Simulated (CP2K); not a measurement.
Two runs for the N K edge of 4-aminopyridine. Run A: CP2K XAS_TDP, all-electron GAPW, PBEh(45%), aug-cc-pVDZ, TDA, no relativity. Run B has a fault in its input.

First lines with a strength over 0.0015. A:

| atom | energy (eV) | states | strength, one atom |
| --- | --- | --- | --- |
| N1 (bonded to C and 2 H) | 398.14 | 1 | 0.0071 |
|  | 398.32 | 1 | 0.0133 |
|  | 398.96 | 1 | 0.0225 |
|  | 399.40 | 1 | 0.0035 |
|  | 400.71 | 1 | 0.0105 |
| N5 (bonded to 2 C) | 395.16 | 1 | 0.0494 |
|  | 400.74 | 1 | 0.0038 |
|  | 401.43 | 1 | 0.0021 |
|  | 401.67 | 1 | 0.0018 |
|  | 401.96 | 1 | 0.0020 |

B:

```csv
atom,energy (eV),states,"strength, one atom"
N1 (bonded to C and 2 H),411.99,1,0.0076
,412.32,1,0.0122
,412.63,1,0.0202
,413.05,1,0.0076
,414.52,1,0.0097
N5 (bonded to 2 C),396.55,1,0.0507
,402.22,1,0.0019
,402.24,1,0.0018
,402.89,1,0.0027
,403.41,1,0.0019
```

**Question.** What went wrong in run B?

The plane-wave cutoff is far too low (cutoff (Ry) to 60). Against PBEh(45%) in aug-cc-pVDZ, the leading line moves by +1.39 eV, to 396.55 eV. For N1 the rule picks another line of the list in the two runs, so no shift is given. The next line of N5 over the strength cut lies 5.67 eV higher, against 5.58. Another fault could leave a like mark.

Measured cost of the runs behind these results (CP2K, PBEh(45%), all-electron, C5H6N2, 13 atoms, basis aug-cc-pVDZ), all on 2 threads of Arm Neoverse N1, shared host:

| run | wall time |
| --- | --- |
| core-level spectrum | 2.5 min |
| core-level spectrum (altered settings) | 1.7 min |

[Banner, clock and machine lines of the logs are left out without a mark of their own.]

[Logs are printed without paths, hosts, clocks, repeated set-up lines and the standing remarks that a program may print on its own settings, such as how far it seeks lower states.]

[Hosts, paths, dates, database ids (printed as entryN), source tags and the programs' standing remarks are cut or masked in the printed files.]
